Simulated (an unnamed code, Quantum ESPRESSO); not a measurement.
# Zr2CF2 MXene, 1 layer in a field-effect set-up, part 7 of 8

How rigid are the bands of Zr2CF2 MXene, 1 layer under field-effect doping?

Quantum ESPRESSO 7.5; plane-wave DFT, LDA, GBRV ultrasoft pseudopotentials; geometry by the unnamed code with PAW datasets.

So far. Step 14 (Bands along a path: charge -0.0562 e against a gate): By band count these two levels touch or overlap: there is no gap, and they are no band edges. Step 19 (Band structure: charge -0.1124 e against a gate): By band count these two levels touch or overlap: there is no gap, and they are no band edges.

### Step 21. Projected density of states

Level of this step: projected DOS under the gate (Quantum ESPRESSO).

projwfc.x splits the states by atom and orbital; the spilling says how much the atomic basis misses.

File pdos.in:

```
&projwfc
  prefix = 'g3'
  outdir = './out'
  filpdos = 'pdos'
  Emin = -1.766
  Emax = 4.234
  DeltaE = 0.04
  ngauss = 0
  degauss = 0.005
/
```

On the command line:

```bash
$ OMP_NUM_THREADS=1 mpirun -n 4 projwfc.x -in pdos.in > pdos.out
```

Output:

```text
[banner, memory and clock lines left out]
Program PROJWFC v.7.5 starts

          URL

     ./out/g3.save/

     IMPORTANT: XC functional enforced from input :
     Exchange-correlation= PZ
                           (   1   1   0   0   0   0   0)
     Any further DFT definition will be discarded
     Please, verify this is what you really want

     Adding charged plate to compensate the charge of the system - add_gatefield
     see PRB 89, 245406 (2014), works only for 2D systems perpendicular to z
                                i.e. 3rd lattice vector is (0,0,c)

        prefactor of the potential in [Ha a.u.]:    -0.020925
               position of the gate within cell:     0.21812
         ion-gate + gate-gate contribution to the total energy:   -17.457682
                         gate-gate contribution:     0.019698

        Adding potential to prevent charge spilling into region of the gate
        Potential is linearly increased and decreased within the first/last eopreg of block_size
        block_size =  0.15043 in units of unit cell length
        block_height =  2.00000 in Ry

     negative rho (up, down):  1.201E-01 0.000E+00

     Adding external electric field

     Computed dipole along edir(3) :
        Dipole               -1.0105 Ry au,         -2.5683 Debye
        Dipole field         -0.0075 Ry au,

        Potential amp.        0.7449 Ry
        Total length         49.7466 bohr

     Gaussian broadening (read from input): ngauss,degauss=   0    0.005000

     Calling projwave ....
     one sub-group per band group will be used

     linear algebra parallelized on   4 procs

  Problem Sizes
  natomwfc =           38
  nx       =           19
  nbnd     =           27
  nkstot   =           19
  npwx     =         1863
  nkb      =           60

     Atomic states used for projection
     (read from pseudopotential files):

     state #   1: atom   1 (F  ), wfc  1 (l=0 m= 1)
     state #   2: atom   1 (F  ), wfc  2 (l=1 m= 1)
     state #   3: atom   1 (F  ), wfc  2 (l=1 m= 2)
     state #   4: atom   1 (F  ), wfc  2 (l=1 m= 3)
     state #   5: atom   2 (Zr ), wfc  1 (l=0 m= 1)
     state #   6: atom   2 (Zr ), wfc  2 (l=1 m= 1)
     state #   7: atom   2 (Zr ), wfc  2 (l=1 m= 2)
     state #   8: atom   2 (Zr ), wfc  2 (l=1 m= 3)
     state #   9: atom   2 (Zr ), wfc  3 (l=2 m= 1)
     state #  10: atom   2 (Zr ), wfc  3 (l=2 m= 2)
     state #  11: atom   2 (Zr ), wfc  3 (l=2 m= 3)
     state #  12: atom   2 (Zr ), wfc  3 (l=2 m= 4)
     state #  13: atom   2 (Zr ), wfc  3 (l=2 m= 5)
     state #  14: atom   2 (Zr ), wfc  4 (l=0 m= 1)
     state #  15: atom   2 (Zr ), wfc  5 (l=1 m= 1)
     state #  16: atom   2 (Zr ), wfc  5 (l=1 m= 2)
     state #  17: atom   2 (Zr ), wfc  5 (l=1 m= 3)
     state #  18: atom   3 (C  ), wfc  1 (l=0 m= 1)
     state #  19: atom   3 (C  ), wfc  2 (l=1 m= 1)
     state #  20: atom   3 (C  ), wfc  2 (l=1 m= 2)
     state #  21: atom   3 (C  ), wfc  2 (l=1 m= 3)
     state #  22: atom   4 (Zr ), wfc  1 (l=0 m= 1)
     state #  23: atom   4 (Zr ), wfc  2 (l=1 m= 1)
     state #  24: atom   4 (Zr ), wfc  2 (l=1 m= 2)
     state #  25: atom   4 (Zr ), wfc  2 (l=1 m= 3)
     state #  26: atom   4 (Zr ), wfc  3 (l=2 m= 1)
     state #  27: atom   4 (Zr ), wfc  3 (l=2 m= 2)
     state #  28: atom   4 (Zr ), wfc  3 (l=2 m= 3)
     state #  29: atom   4 (Zr ), wfc  3 (l=2 m= 4)
     state #  30: atom   4 (Zr ), wfc  3 (l=2 m= 5)
     state #  31: atom   4 (Zr ), wfc  4 (l=0 m= 1)
     state #  32: atom   4 (Zr ), wfc  5 (l=1 m= 1)
     state #  33: atom   4 (Zr ), wfc  5 (l=1 m= 2)
     state #  34: atom   4 (Zr ), wfc  5 (l=1 m= 3)
     state #  35: atom   5 (F  ), wfc  1 (l=0 m= 1)
     state #  36: atom   5 (F  ), wfc  2 (l=1 m= 1)
     state #  37: atom   5 (F  ), wfc  2 (l=1 m= 2)
     state #  38: atom   5 (F  ), wfc  2 (l=1 m= 3)

[... projections of each state ...]
Lowdin Charges:

     Atom #   1: total charge =   7.3287, s =  1.7923,
     Atom #   1: total charge =   7.3287, p =  5.5364, pz=  1.8738, px=  1.8313, py=  1.8313,
     Atom #   1: total charge =   7.3287, d =  0.0000, dz2=  0.0000, dxz=  0.0000, dyz=  0.0000, dx2-y2=  0.0000, dxy=  0.0000,
     Atom #   2: total charge =  11.6196, s =  2.1551,
     Atom #   2: total charge =  11.6196, p =  6.6457, pz=  2.2013, px=  2.2222, py=  2.2222,
     Atom #   2: total charge =  11.6196, d =  2.8187, dz2=  0.5347, dxz=  0.5427, dyz=  0.5427, dx2-y2=  0.5993, dxy=  0.5993,
     Atom #   3: total charge =   4.2656, s =  1.0352,
     Atom #   3: total charge =   4.2656, p =  3.2304, pz=  1.0846, px=  1.0729, py=  1.0729,
     Atom #   3: total charge =   4.2656, d =  0.0000, dz2=  0.0000, dxz=  0.0000, dyz=  0.0000, dx2-y2=  0.0000, dxy=  0.0000,
     Atom #   4: total charge =  11.5290, s =  2.1511,
     Atom #   4: total charge =  11.5290, p =  6.6397, pz=  2.1946, px=  2.2225, py=  2.2225,
     Atom #   4: total charge =  11.5290, d =  2.7383, dz2=  0.5072, dxz=  0.5294, dyz=  0.5294, dx2-y2=  0.5861, dxy=  0.5861,
     Atom #   5: total charge =   7.2965, s =  1.7940,
     Atom #   5: total charge =   7.2965, p =  5.5025, pz=  1.8588, px=  1.8219, py=  1.8219,
     Atom #   5: total charge =   7.2965, d =  0.0000, dz2=  0.0000, dxz=  0.0000, dyz=  0.0000, dx2-y2=  0.0000, dxy=  0.0000,
     Spilling Parameter:   0.0017
```

Read from the output:

* spilling of the projection: 0.0017

The density of states has structure finer than the step of the table below, so its rows give means over 0.2 eV, whole bins alone (the curve runs from -3.00 to 2.32 eV). Peaks (eV: height): -0.80: 2.85, -0.24: 2.3, 0.20: 2.98, 0.64: 3.2, 0.84: 2.5, 1.68: 2.43, 2.00: 8.09.

Gaussian width 0.005 Ry; cut where the computed bands begin to run out. Table of density of states by energy, zero at the Fermi level; means over each step:

energy (eV), density of states (states/eV a cell) and a bar:
```
     -2.8       0.00 
     -2.6       0.00 
     -2.4       0.01 
     -2.2       0.38 ##
     -2.0       0.28 #
     -1.8       1.23 #####
     -1.6       0.80 ####
     -1.4       0.44 ##
     -1.2       1.20 #####
     -1.0       0.91 ####
     -0.8       1.81 ########
     -0.6       0.61 ###
     -0.4       0.60 ###
     -0.2       1.79 ########
      0.0       1.02 #####
      0.2       2.18 ##########
      0.4       0.64 ###
      0.6       1.80 ########
      0.8       1.92 #########
      1.0       1.85 ########
      1.2       1.41 ######
      1.4       1.92 #########
      1.6       1.67 #######
      1.8       1.52 #######
      2.0       6.71 ##############################
      2.2       4.12 ##################
```

Projected DOS an atom over height of the atomic layer and energy from the Fermi level. Columns are the atomic layers from the bottom up.

Ten even steps from '0' (0.00 states/eV) to '9' (2.68 states/eV), each cell a mean:
```
07060
09090
03010
03020
03010
03020
04020
01010
03020
01010
02020
00000
02020
01010
02010
00000
01010
00000
00000
00000
00000
00000
```
Columns: height of the atomic layer (Å) from 10.7 to 15.9; rows upwards: energy from the Fermi level (eV) from -3.00 to 2.32.

The atomic orbitals miss 0.2 % of the occupied states; for empty states the projections can miss much more.

On so few k points the sharp peaks and dips of the DOS are largely sampling.

(Continued in part 8 of 8.)

[Logs are printed without paths, hosts, clocks, repeated set-up lines and the standing remarks that a program may print on its own settings, such as how far it seeks lower states.]

[Hosts, paths, dates, database ids (printed as entryN), source tags and the programs' standing remarks are cut or masked in the printed files.]

[Maps of the electrostatic potential energy from the unnamed code leave out the sawtooth potential of an applied field or a dipole correction, so their vacuum need not be flat; planar profiles and work functions include it.]
